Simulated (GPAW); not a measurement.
**TaGe2N4 monolayer: simulated STM images**

Wanted: filled- and empty-state images of TaGe2N4 monolayer, with its work function.

Program: GPAW 26.7.0. Level of theory: GPAW, PAW setups; layer in a repeated cell with vacuum, relaxation of atoms and in-plane cell, in the first sound run; inputs show where later runs differ. Results are calculated unless marked as measured.

## Step 1: The structure

The cell holds 7 atoms: 4 N, 2 Ge and 1 Ta. Its edges and angles: a = 3.020 Å, b = 3.020 Å, c = 23.604 Å, α = 90.0°, β = 90.0°, γ = 120.0°. Vacuum lies along c.

## Step 2: Relaxation

The atoms are relaxed first, since the surface dipole, and with it the work function, follows the positions of the outer layers.

Input file run.py:

```python
import json
import numpy as np
from ase import Atoms
from ase.filters import FrechetCellFilter
from ase.optimize import BFGS
from gpaw import GPAW, PW

slab = Atoms(
    ['N', 'Ge', 'N', 'Ta', 'N', 'Ge', 'N'],
    positions=[
        [0.00000, 0.00000, 8.00000],
        [-0.00000, 1.74360, 8.58776],
        [-0.00000, 1.74360, 10.42776],
        [0.00000, 0.00000, 11.80191],
        [-0.00000, 1.74360, 13.17605],
        [-0.00000, 1.74360, 15.01605],
        [0.00000, 0.00000, 15.60381]],
    cell=[[3.02, 0.0, 0.0], [-1.51, 2.6154, 0.0], [0.0, 0.0, 23.6038]],
    pbc=[True, True, True],
    magmoms=[0.0, 0.0, 0.0, 1.0, 0.0, 0.0, 0.0])

slab.calc = GPAW(mode=PW(600), xc='PBE', kpts={'size': (12, 12, 1), 'gamma': True},
                 occupations={'name': 'fermi-dirac', 'width': 0.05}, nbands='200%',
                 convergence={'density': 1e-05}, maxiter=200,
                 symmetry={'tolerance': 1e-3}, txt='slab.txt')
result = {}
# The in-plane cell is free; stress needs a cell that repeats along all three vectors
path = []
opt = BFGS(FrechetCellFilter(slab, mask=[1, 1, 0, 0, 0, 1]), maxstep=0.2)
opt.attach(lambda: path.append((slab.get_potential_energy(), slab.positions.tolist(), slab.get_forces().tolist())))
result['relaxed'] = bool(opt.run(fmax=0.02, steps=45))
result['path'] = path
result['cell'] = slab.cell.tolist()
print('in-plane lattice', slab.cell.cellpar().round(4)[[0, 1, 5]])
energy = slab.get_potential_energy()
fermi = slab.calc.get_fermi_level()
v = slab.calc.get_electrostatic_potential().mean((0, 1)) - fermi
n = slab.calc.get_pseudo_density().mean((0, 1))
L = slab.cell[2, 2]
z = np.arange(len(v)) * L / len(v)
low, high = slab.positions[:, 2].min(), slab.positions[:, 2].max()
below, above = np.interp([low - 5.8, high + 5.8], z, v)
slopes = [np.interp(x, z, np.gradient(v, z)) for x in (low - 5.8, high + 5.8)]
eps = np.array([[slab.calc.get_eigenvalues(k, s) for k in range(len(slab.calc.get_ibz_k_points()))]
                for s in range(slab.calc.get_number_of_spins())]) - fermi
top, bottom = eps[eps < 0].max(), eps[eps > 0].min()
dipole = slab.get_dipole_moment()[2]
print(f'energy {energy:.4f} eV, Fermi level {fermi:.4f} eV, dipole {dipole:.5f} e A')
print(f'potential 5.8 A off the faces, from the Fermi level: lower {below:.4f} eV, upper {above:.4f} eV')
print(f'slope of the potential there: lower {slopes[0]:.5f}, upper {slopes[1]:.5f} eV/A')
print(f'nearest levels on the mesh: {top:.4f} and {bottom:.4f} eV')
print('magnetic moment', round(slab.get_magnetic_moment(), 3))
result.update(energy=energy, fermi=fermi, dipole=dipole, below=below, above=above, slopes=slopes, edges=[top, bottom],
              z=z.tolist(), v=v.tolist(), n=n.tolist(), positions=slab.positions.tolist(),
              forces=slab.get_forces(apply_constraint=False).tolist(), moments=slab.get_magnetic_moments().tolist())
json.dump(result, open('result.json', 'w'))
```

Run with:

```sh
> OMP_NUM_THREADS=1 OPENBLAS_NUM_THREADS=1 python run.py
```

The program printed:

```text
Step          Energy          fmax
BFGS:    0      -53.550738        3.547490
BFGS:    1      -53.836323        1.705515
BFGS:    2      -54.011287        0.785207
BFGS:    3      -54.034859        0.439411
BFGS:    4      -54.047029        0.307993
BFGS:    5      -54.059152        0.356012
BFGS:    6      -54.076801        0.328792
BFGS:    7      -54.097310        0.288719
BFGS:    8      -54.109570        0.135368
BFGS:    9      -54.109050        0.027495
BFGS:   10      -54.109088        0.019302
in-plane lattice [  3.0422   3.0423 120.    ]
energy -54.1007 eV, Fermi level 0.7975 eV, dipole 0.00169 e A
potential 5.8 A off the faces, from the Fermi level: lower 5.5630 eV, upper 5.5620 eV
slope of the potential there: lower -0.00077, upper 0.00122 eV/A
nearest levels on the mesh: -0.0481 and 0.0052 eV
magnetic moment 0.671
```

The job ended after 1.5 h (1 thread of Intel Xeon Platinum 8175M at 2.50GHz (Skylake/Cascade Lake), shared host; peak memory 1.1 GiB).

Numbers from this step:

| Quantity | Value |
| --- | --- |
| dipole along the normal | 0.001689 e·Å |
| levels nearest the Fermi level on the mesh | -0.04809, 0.005169 eV from the Fermi level |
| site moments | 0.003064, 0.004529, 0.001915, 0.4160, 0.001915, 0.004529, 0.003064 μB |
| sum of the site moments | 0.4350 μB |

The electrostatic potential energy of an electron (without an applied field's), less the Fermi level, planar mean oscillates, so the rows of the table below give means over windows of 1.05 Å about each position, cut where the curve ends. Its maxima inside the range that stand out by 2 % of the span (Å: eV): 9.9: 0.618, 10.9: -8.37, 12.7: -8.37, 13.7: 0.617. Its minima: 8.7: -22.6, 10.6: -12.0, 11.8: -25.7, 13.0: -12.0, 14.9: -22.6.

Electrostatic potential energy of an electron (without an applied field's), less the Fermi level, planar mean against z; means over each step:

z (Å), electrostatic potential energy of an electron (without an applied field's), less the Fermi level, planar mean (eV) and a bar from the least value:
```
     0.53        5.6 ##############################
     1.58        5.6 ##############################
     2.63        5.6 ##############################
     3.68        5.6 ##############################
     4.73        5.6 ##############################
     5.78        5.5 ##############################
     6.83        4.6 #############################
     7.88      -11.1 ##########
     8.93      -15.4 #####
     9.98       -2.3 #####################
    11.03      -12.2 #########
    12.08      -19.0 #
    13.13       -7.0 ###############
    14.18       -5.4 #################
    15.23      -19.8 
    16.28        0.5 ########################
    17.33        5.4 ##############################
    18.38        5.6 ##############################
    19.43        5.6 ##############################
    20.48        5.6 ##############################
    21.53        5.6 ##############################
    22.58        5.6 ##############################
```

The pseudo valence density, planar mean oscillates, so the rows of the table below give means over windows of 1 Å about each position, cut where the curve ends. Its maxima inside the range that stand out by 2 % of the span (Å: e/Å³): 8.2: 0.846, 9.1: 0.313, 10.7: 0.736, 11.9: 1.41, 12.9: 0.736, 14.5: 0.313, 15.4: 0.846. Its minima: 8.7: 0.155, 9.6: 0.209, 11.0: 0.659, 12.6: 0.659, 14.0: 0.209, 14.9: 0.155.

The pseudo valence density, planar mean by z; means over each step:

z (Å), pseudo valence density, planar mean (e/Å³) and a bar:
```
        4       0.00 
        5       0.00 
        6       0.00 
        7       0.11 ###
        8       0.66 ##################
        9       0.27 #######
       10       0.38 ###########
       11       0.75 ####################
       12       1.10 ##############################
       13       0.65 ##################
       14       0.27 #######
       15       0.44 ############
       16       0.46 #############
       17       0.03 #
       18       0.00 
       19       0.00
```

Site moment by atom:

| atom | site moment (μB) |
| --- | --- |
| N1 | 0.003 |
| Ge2 | 0.005 |
| N3 | 0.002 |
| Ta4 | 0.416 |
| N5 | 0.002 |
| Ge6 | 0.005 |
| N7 | 0.003 |

The relaxation lowered the energy of the cell by 0.558 eV (energies extrapolated to zero smearing; the optimiser's log prints free energies). The largest force left on a free atom is 0.0055 eV/Å.

## Step 3: The slab's potential

With the geometry fixed, the planar mean of the potential gives the vacuum level on each side.

This step: GPAW, PAW setups; slab in vacuum (GPAW 26.7.0).

The cell differs from the one that the last finished run ended in (c 23.604 → 23.532 Å).

Input file run.py:

```python
import json
import numpy as np
from ase import Atoms
from ase.dft.stm import STM
from gpaw import GPAW, PW

slab = Atoms(
    ['N', 'Ge', 'N', 'Ta', 'N', 'Ge', 'N'],
    positions=[
        [0.00000, -0.00000, 8.00000],
        [-0.00000, 1.75645, 8.64405],
        [-0.00000, 1.75645, 10.53454],
        [0.00000, 0.00000, 11.76577],
        [-0.00000, 1.75645, 12.99700],
        [-0.00000, 1.75645, 14.88749],
        [0.00000, -0.00000, 15.53154]],
    cell=[[3.04225, -0.0, 0.0], [-1.52112, 2.63467, 0.0], [0.0, 0.0, 23.5315]],
    pbc=[True, True, False],
    magmoms=[0.0, 0.0, 0.0, 1.0, 0.0, 0.0, 0.0])

slab.calc = GPAW(mode=PW(500), xc='PBE', kpts={'size': (12, 12, 1), 'gamma': True},
                 occupations={'name': 'fermi-dirac', 'width': 0.05}, nbands='200%',
                 convergence={'density': 1e-05}, maxiter=200,
                 poissonsolver={'dipolelayer': 'xy'},
                 symmetry={'tolerance': 1e-3}, txt='slab.txt')
result = {}
energy = slab.get_potential_energy()
fermi = slab.calc.get_fermi_level()
v = slab.calc.get_electrostatic_potential().mean((0, 1)) - fermi
n = slab.calc.get_pseudo_density().mean((0, 1))
L = slab.cell[2, 2]
z = np.arange(len(v)) * L / len(v)
low, high = slab.positions[:, 2].min(), slab.positions[:, 2].max()
below, above = np.interp([low - 5.8, high + 5.8], z, v)
slopes = [np.interp(x, z, np.gradient(v, z)) for x in (low - 5.8, high + 5.8)]
eps = np.array([[slab.calc.get_eigenvalues(k, s) for k in range(len(slab.calc.get_ibz_k_points()))]
                for s in range(slab.calc.get_number_of_spins())]) - fermi
top, bottom = eps[eps < 0].max(), eps[eps > 0].min()
dipole = slab.get_dipole_moment()[2]
print(f'energy {energy:.4f} eV, Fermi level {fermi:.4f} eV, dipole {dipole:.5f} e A')
print(f'potential 5.8 A off the faces, from the Fermi level: lower {below:.4f} eV, upper {above:.4f} eV')
print(f'slope of the potential there: lower {slopes[0]:.5f}, upper {slopes[1]:.5f} eV/A')
print(f'nearest levels on the mesh: {top:.4f} and {bottom:.4f} eV')
print('magnetic moment', round(slab.get_magnetic_moment(), 3))
result.update(energy=energy, fermi=fermi, dipole=dipole, below=below, above=above, slopes=slopes, edges=[top, bottom],
              z=z.tolist(), v=v.tolist(), n=n.tolist(), positions=slab.positions.tolist(),
              forces=slab.get_forces(apply_constraint=False).tolist(), moments=slab.get_magnetic_moments().tolist())

# Images need the states of the whole zone, up to time reversal
slab.calc = slab.calc.fixed_density(symmetry={'point_group': False}, txt='states.txt', nbands='290%',
                                    convergence={'bands': 'CBM+1.3'})
stm = STM(slab)
result['stm'] = []
for bias in [-1.0, 1.0]:
    height = high + 3.5
    current = stm.get_averaged_current(bias, height)
    x, y, h = stm.scan(bias, current)
    i, f = divmod(height / L * stm.ldos.shape[2], 1)
    I = abs((1 - f) * stm.ldos[:, :, int(i)] + f * stm.ldos[:, :, int(i) + 1])
    print(f'bias {bias} V: mean current at 3.5 A {current:.4e}, corrugation {np.ptp(h):.4f} A')
    result['stm'].append(dict(bias=bias, current=current, h=(h - high).tolist(), I=I.tolist()))
json.dump(result, open('result.json', 'w'))
```

The program printed:

```text
energy -52.4344 eV, Fermi level 0.8385 eV, dipole 0.00225 e A
potential 5.8 A off the faces, from the Fermi level: lower 5.5504 eV, upper 5.5323 eV
slope of the potential there: lower -0.00111, upper 0.00111 eV/A
nearest levels on the mesh: -0.0510 and 0.0032 eV
magnetic moment 0.663
bias -1.0 V: mean current at 3.5 A 2.7762e-07, corrugation 0.3686 A
bias 1.0 V: mean current at 3.5 A 3.8472e-06, corrugation 0.0900 A
```

Elapsed: 11 min, on 1 thread; peak memory 1.2 GiB.

This step gave:

```
dipole along the normal                    : 0.002253 e·Å
levels nearest the Fermi level on the mesh : -0.05099, 0.003157 eV from the Fermi level
upper work function                        : 5.532 eV
lower work function                        : 5.550 eV
site moments                               : 0.003021, 0.004516, 0.001920, 0.4110, 0.001920, 0.004516, 0.003021 μB
corrugation -1                             : 0.3686 Å
corrugation 1                              : 0.08999 Å
sum of the site moments                    : 0.4299 μB
```

The electrostatic potential energy of an electron (without an applied field's), less the Fermi level, planar mean oscillates, so the rows of the table below give means over windows of 1.13 Å about each position, cut where the curve ends. Its maxima inside the range that stand out by 2 % of the span (Å: eV): 9.8: 0.565, 10.9: -8.35, 12.6: -8.35, 13.7: 0.557. Its minima: 8.6: -22.7, 10.5: -12.0, 11.8: -25.7, 13.0: -12.0, 15.0: -22.7.

Electrostatic potential energy of an electron (without an applied field's), less the Fermi level, planar mean against z; means over each step:

| z (Å) | electrostatic potential energy of an electron (without an applied field's), less the Fermi level, planar mean (eV) |
| --- | --- |
| 0.56 | 5.55 |
| 1.69 | 5.55 |
| 2.82 | 5.55 |
| 3.95 | 5.55 |
| 5.08 | 5.54 |
| 6.21 | 5.39 |
| 7.34 | -0.756 |
| 8.47 | -19.7 |
| 9.60 | -2.82 |
| 10.73 | -9.61 |
| 11.86 | -20.1 |
| 12.99 | -7.60 |
| 14.12 | -5.40 |
| 15.25 | -18.9 |
| 16.38 | 2.13 |
| 17.52 | 5.44 |
| 18.64 | 5.53 |
| 19.77 | 5.53 |
| 20.90 | 5.53 |
| 22.04 | 5.53 |
| 23.16 | 5.53 |

The pseudo valence density, planar mean oscillates, so the rows of the table below give means over windows of 1 Å about each position, cut where the curve ends. Its maxima inside the range that stand out by 2 % of the span (Å: e/Å³): 8.1: 0.851, 9.0: 0.311, 10.7: 0.733, 11.9: 1.40, 12.8: 0.733, 14.5: 0.311, 15.4: 0.851. Its minima: 8.7: 0.168, 9.6: 0.211, 11.1: 0.655, 12.4: 0.655, 13.9: 0.211, 14.9: 0.168.

The pseudo valence density, planar mean by z; means over each step:

| z (Å) | pseudo valence density, planar mean (e/Å³) |
| --- | --- |
| 4 | 8.2e-6 |
| 5 | 1.7e-4 |
| 6 | 0.00432 |
| 7 | 0.119 |
| 8 | 0.666 |
| 9 | 0.256 |
| 10 | 0.403 |
| 11 | 0.760 |
| 12 | 1.08 |
| 13 | 0.634 |
| 14 | 0.268 |
| 15 | 0.456 |
| 16 | 0.439 |
| 17 | 0.0259 |
| 18 | 8.9e-4 |
| 19 | 3.8e-5 |

Tip height over the top atom over a1 and a2. Sample bias -1 V, constant current at the mean current 3.5 Å over the top atom.

Ten even steps from '_' (3.23 Å) to '@' (3.60 Å):
```
@@%%%%@@@@@@%%####%%@@@@@@%%%%@@
%%%%%%@@@@@@%%%%%%@@@@@@%%%%%%@@
%%@@@@%%%%%%%%%%%%%%%%@@@@%%####
%%@@@@%%**********%%@@@@%%######
%%@@@@%%********%%@@@@%%********
%%%%%%%%******%%%%%%%%**++++++**
**##%%%%****%%%%##****==....==**
**##%%%%**%%%%##**++--______--++
**%%@@%%%%@@%%**++--..____..--++
%%@@@@%%@@@@%%**--....::....--**
%%@@@@@@@@%%**==____::::____==**
%%@@%%@@%%**++..____..____..++**
%%%%%%%%##**++..__....__..++**##
%%%%%%####**++==------==++**####
@@@@@@####******++++******####@@
@@@@%%%%%%%%%%******%%%%%%%%%%@@
```
Columns: a1 from 0 to 0.938; rows upwards: a2 from 0 to 0.938.

Local density of states summed over the bias window over a1 and a2. Sample bias -1 V, constant height 3.5 Å over the top atom.

Values in units of 1e-7 arbitrary, 16 rows by 16 columns:
```
3.1 2.9 2.8 3.1 3.4 3.6 3.4 2.9 2.9 3.4 3.6 3.4 3.1 2.8 2.9 3.1
2.9 2.8 3.0 3.2 3.4 3.5 3.3 3.1 3.3 3.5 3.4 3.2 3.0 2.8 2.9 3.0
2.9 3.1 3.2 3.1 3.0 3.0 3.0 3.0 3.0 3.0 3.1 3.2 3.1 2.9 2.9 2.9
3.0 3.4 3.4 3.0 2.6 2.6 2.6 2.6 2.6 3.0 3.4 3.4 3.0 2.7 2.7 2.7
3.1 3.6 3.5 3.0 2.6 2.4 2.4 2.6 3.0 3.5 3.6 3.1 2.6 2.5 2.5 2.6
3.0 3.4 3.3 3.0 2.6 2.4 2.6 3.0 3.3 3.4 3.0 2.6 2.4 2.4 2.4 2.6
2.7 2.9 3.1 3.0 2.6 2.6 3.0 3.1 2.9 2.7 2.5 2.4 2.4 2.4 2.4 2.5
2.4 2.9 3.3 3.0 2.6 3.0 3.3 2.9 2.4 2.2 2.3 2.3 2.3 2.3 2.3 2.2
2.7 3.4 3.5 3.0 3.0 3.5 3.4 2.7 2.2 2.0 2.0 2.0 2.0 2.0 2.0 2.2
3.0 3.6 3.4 3.1 3.4 3.6 3.0 2.5 2.3 2.0 1.8 1.6 1.8 2.0 2.3 2.5
3.1 3.4 3.2 3.2 3.4 3.1 2.6 2.4 2.3 2.0 1.6 1.6 2.0 2.3 2.4 2.6
3.0 3.1 3.0 3.1 3.0 2.6 2.4 2.4 2.3 2.0 1.8 2.0 2.3 2.4 2.4 2.6
2.9 2.8 2.8 2.9 2.7 2.5 2.4 2.4 2.3 2.0 2.0 2.3 2.4 2.4 2.5 2.7
2.9 2.9 2.9 2.9 2.7 2.5 2.4 2.4 2.3 2.0 2.3 2.4 2.4 2.5 2.7 2.9
3.1 3.1 3.0 2.9 2.7 2.6 2.6 2.5 2.2 2.2 2.5 2.6 2.6 2.7 2.9 3.0
3.2 3.1 2.9 2.9 3.0 3.1 3.0 2.7 2.4 2.7 3.0 3.1 3.0 2.9 2.9 3.1
```
Columns: a1 from 0 to 0.938; rows upwards: a2 from 0 to 0.938.

Tip height over the top atom over a1 and a2. Sample bias 1 V, constant current at the mean current 3.5 Å over the top atom.

Ten even steps from '0' (3.460 Å) to '9' (3.550 Å):
```
0125655665565210
1258875457885211
3589842248985322
4688422248864444
3574222247534664
3552222255346864
5642222465446644
6654445665212125
5578875552000025
3589853420000024
3688634410000144
4555446620002664
3223468610016864
1112466422246642
0012444455444421
0013433565334310
```
Columns: a1 from 0 to 0.938; rows upwards: a2 from 0 to 0.938.

Local density of states summed over the bias window over a1 and a2. Sample bias 1 V, constant height 3.5 Å over the top atom.

Ten even steps from '0' (3.46 × 1e-6 arbitrary) to '9' (4.21 × 1e-6 arbitrary):
```
2235666776665322
2358876567885322
4589853358985433
5688532358865555
4675333357645775
4663232366447874
6753333576456654
7765556776323236
6678876663100136
4689864431000134
4688644520000254
5555557630003675
4334578621126875
2223577533357753
2223554466445532
2224544676445422
```
Columns: a1 from 0 to 0.938; rows upwards: a2 from 0 to 0.938.

Force by atom:

| atom | x (eV/Å) | y (eV/Å) | z (eV/Å) | size |
| --- | --- | --- | --- | --- |
| N1 | 0.0000 | 0.0000 | -0.0312 | 0.0312 |
| Ge2 | 0.0000 | 0.0000 | 0.0528 | 0.0528 |
| N3 | 0.0000 | 0.0000 | -0.0533 | 0.0533 |
| Ta4 | 0.0000 | 0.0000 | 0.0000 | 0.0000 |
| N5 | 0.0000 | 0.0000 | 0.0533 | 0.0533 |
| Ge6 | 0.0000 | 0.0000 | -0.0528 | 0.0528 |
| N7 | 0.0000 | 0.0000 | 0.0312 | 0.0312 |

The potential is flat to 0.001 eV/Å where it is read, so the vacuum is wide enough.

## Step 4: What came out

| Quantity | Value |
| --- | --- |
| work function, upper and lower face | 5.532 and 5.550 eV |
| dipole along the normal | 0.0023 e Å, near the numerical noise |
| corrugation at -1 V | 0.369 Å |
| corrugation at 1 V | 0.0900 Å as printed, 0.070 Å or less without short-wave noise |

In words: At 1 V GPAW's map carries short-wave noise, which can't be real at this height: without waves under 1.5 Å it spans 0.070 Å against 0.090 Å printed. The reading below uses the filtered value, which may still be too high. The corrugation at constant current is largest at -1 V, where the tip height varies by 0.37 Å over the cell. Negative sample bias images filled states, positive bias empty ones. The images are of Tersoff-Hamann type: an s-wave tip, no tip-sample forces, heights closer than in a microscope. The small printed dipole stands for a step of -51 meV from the lower to the upper face, and the probes find -18 meV; values this small are near the numerical noise of both. One magnetic start was tried; another order may lie lower. The layer's cell and atoms come from the relaxation; spin-orbit coupling and temperature are left out.

[Logs are printed without paths, hosts, clocks, repeated set-up lines and the standing remarks that a program may print on its own settings, such as how far it seeks lower states.]

[Hosts, paths, dates, database ids (printed as entryN), source tags and the programs' standing remarks are cut or masked in the printed files.]
